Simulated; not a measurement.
Records of electronic-structure calculations.

### Electron–phonon scattering in Ag-Zn-Zn-Ag stack of (100) layers

The cell holds 4 atoms: 2 Ag and 2 Zn. Cell: a = 2.766 Å, b = 2.766 Å, c = 35.577 Å, α = 90.0°, β = 90.0°, γ = 90.0°. Vacuum lies along c.

```
method                                          : DFT PBEsol, scalar-relativistic, plane waves, PAW; PAW set soft_1
program                                         : unnamed code
settings of one run                             : cutoff 420 eV, 9×9×1 k-mesh, Methfessel-Paxton occupations, smearing width 0.2 eV, 16×16×1 scattering mesh, 3×3×1 q-mesh, PAW set soft 1
cost                                            : 8 runs, 34 min in all on 4 threads of Arm Neoverse V2, shared host (the runs of this entry)
notes                                           : Values taken over the cell’s volume include its vacuum. The program’s warnings: symmetry narrowed by fft grid. The resistivity is not converged: the component that moves most changes by 12 % between the two finest meshes at 300 K. The structure is a hand-built model. In the run quoted no mode is imaginary at the wavevectors of the 3×3×1 mesh; another run of the session found or stopped at an imaginary mode. A coarser run stopped at an imaginary mode, so the soft modes hang on the meshes. Only scattering by harmonic phonons counts; impurities, grain boundaries and thermal expansion are left out. [rest of the remark cut]
run                                             : PBEsol, q 3×3×1, k 9×9×1, scattering 16×16×1
coupling constant λ                             : 0.294
log mean phonon energy ħω_log                   : 10.4 meV
states at the Fermi level                       : 0.594 states/eV/spin/cell
sheet resistance at 300 K                       : 33.8 Ω per square
change between its two finest scattering meshes : λ 7 %, resistivity at 300 K 12 %
time of that run                                : 9.1 min
```

On the last rung that gave a resistivity at the base settings (q 3×3×1, k 9×9×1, scattering 16×16×1), Ag-Zn-Zn-Ag stack of (100) layers has λ = 0.29 and a phonon-limited sheet resistance of 33.8 Ω per square at 300 K.

[Logs are printed without paths, hosts, clocks, repeated set-up lines and the standing remarks that a program may print on its own settings, such as how far it seeks lower states.]

[Hosts, paths, dates, database ids (printed as entryN), source tags and the programs' standing remarks are cut or masked in the printed files.]
